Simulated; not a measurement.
Entries from a set of simulations; values are calculated unless marked as measured.

### Stretching the linear Rh chain

The cell holds 1 atom: 1 Rh. Its edges and angles: a = 7.500 Å, b = 7.500 Å, c = 2.244 Å, α = 90.0°, β = 90.0°, γ = 90.0°. Vacuum lies along a and b. The structure's axis is c.

| Quantity | Value |
| --- | --- |
| method | DFT PBE, plane waves, PAW; relaxation of a chain's period (and 2 further levels or steps) |
| program | unnamed code |
| settings of one run | cutoff 420 eV, 1×1×31 k-mesh, Fermi-Dirac occupations, smearing width 0.05 eV, collinear spin, starting moments 1 μB |
| cost | 11 runs, 3.6 min in all on 4 threads of Arm Neoverse V1, shared host (the runs of this entry) |
| notes | The run is spin-polarised, with a total moment of 0.36 μB a cell (absolute 0.36). Values taken over the cell’s volume include its vacuum. No search over magnetic orders was made; another may lie lower. For the perfect chain only parallel moments were started; its antiparallel and spiral orders were not tested. The lead’s cell of one atom keeps the chain straight and evenly spaced; a zigzag or dimerised form may lie lower. |
| relaxed cell length | 2.244 Å |
| conductance at period × 0.88 | 4.27 G₀ |
| conductance at period × 1.0 | 4.74 G₀ |
| conductance at period × 1.13 | 4.93 G₀ |
| conductance at period × 1.3 | 2.92 G₀ |
| absolute moment at period × 0.88 | 0 μB |
| absolute moment at period × 1.0 | 0.197 μB |
| absolute moment at period × 1.3 | 2.07 μB |

In these runs no moment survives at the shortest period, and one is present from a factor of 0.92 on: longer bonds narrow the bands, which favours exchange splitting. The conductance goes from 4.27 G₀ at the shortest period to 2.92 G₀ at the longest, while the magnetic state changes too.

[Hosts, paths, dates, database ids (printed as entryN), source tags and the programs' standing remarks are cut or masked in the printed files.]
